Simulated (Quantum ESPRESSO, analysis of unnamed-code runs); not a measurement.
Entries from a set of simulations; values are calculated unless marked as measured. Some values are withheld and marked by numbers in brackets.

**Vibrations at B_C-B_C in C (Fd-3m) from displaced atoms (Quantum ESPRESSO)**

The cell holds 64 atoms: 62 C and 2 B. Its edges and angles: a = 7.064 Å, b = 7.064 Å, c = 7.064 Å, α = 90.0°, β = 90.0°, γ = 90.0°. It derives from C. Nearest the centre at fractional (0.438, 0.438, 0.562): B57 at 0.92 Å, B16 at 0.93 Å, C61 at 1.95 Å, C38 at 1.95 Å, C42 at 1.95 Å, C23 at 1.95 Å, C27 at 1.95 Å, C12 at 1.96 Å.

```
method               : Quantum ESPRESSO plane-wave DFT, LDA, GBRV 1.5 LDA potentials; relaxation of all atoms of a defect supercell at fixed charge in a uniform background (and 2 further levels or steps)
program              : Quantum ESPRESSO 7.5 and analysis of the unnamed code runs 0.2.0
settings of one run  : cutoff 612.256 eV, 135 bands, potential files B: b_lda_v1.4.uspp.F.UPF, C: c_lda_v1.2.uspp.F.UPF, valence B: 3.0, C: 4.0 e, potential kinds B: us, C: us, LDA form PZ81
cost                 : 49 runs, 7.4 min in all on 4 MPI ranks of Arm Neoverse V1, shared host (the runs of this entry)
notes                : Limits: harmonic modes at zero temperature, one cell at the zone centre, and LDA’s own bond lengths, which move frequencies by a few per cent; hydrogen in a bridge or a short hydrogen bond is strongly anharmonic, and modes on the outer displaced atoms depend on the cut.
atoms displaced      : 8
highest modes        : [1]
highest mode lies on : 2 B atoms, share 0.52
```

Fill in the bracketed values.

[1] highest modes (BC31 (B_C-B_C)): 1329 (2 modes), 1272 (2 modes), 1114, 1111 cm⁻¹. The highest mode lies at 1329 cm⁻¹, with a share of 0.52 on 2 B atoms.

[Logs are printed without paths, hosts, clocks, repeated set-up lines and the standing remarks that a program may print on its own settings, such as how far it seeks lower states.]

[Hosts, paths, dates, database ids (printed as entryN), source tags and the programs' standing remarks are cut or masked in the printed files.]
